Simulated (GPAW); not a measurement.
Records of electronic-structure calculations. Some values are withheld and marked by numbers in brackets.

### Screening of a field by 1T-CrSSe monolayer

The cell holds 3 atoms: 1 Se, 1 Cr and 1 S. Cell: a = 3.380 Å, b = 3.380 Å, c = 20.866 Å, α = 90.0°, β = 90.0°, γ = 120.0°. Vacuum lies along c.

| Quantity | Value |
| --- | --- |
| method | GPAW, PAW setups; slab in vacuum (and 2 further levels or steps) |
| program | GPAW 26.7.0 |
| settings of one run | mode pw, cutoff 400 eV, PBE, k mesh (12, 12), fermi-dirac smearing, smearing width 0.05 eV, nbands 160, dipole on, probe 6.8 Å, vac 9 Å, collinear spin, starting moments 0 3 0 μB |
| cost | 10 runs, 44 min in all on 1 thread of Arm Neoverse V1, shared host (the runs of this entry) |
| notes | The relaxation of atoms and cell ran in a fully periodic cell without the dipole layer, so the atoms of this polar layer felt a small spurious field. One magnetic start was tried; another order may lie lower. The layer’s cell and atoms come from the relaxation; spin-orbit coupling and temperature are left out. |
| work function, upper and lower face | 5.819 and 5.597 eV |
| dipole along the normal | -0.0120 e Å |
| induced dipole per field | [1] |
| out-of-plane polarisability per area, α/(ε0 A) | 5.02 Å |

Q: Give the missing entries.

[1] induced dipole per field (1T-CrSSe monolayer): 0.274 e Å per V/Å. The field induces 0.274 e Å per V/Å, a polarisable thickness α/(ε0 A) of 5.02 Å beside 2.87 Å between the outermost nuclei. A perfect conductor would give the distance between its two image planes; a dielectric of thickness t gives t(1 - 1/ε).

[Hosts, paths, dates, database ids (printed as entryN), source tags and the programs' standing remarks are cut or masked in the printed files.]
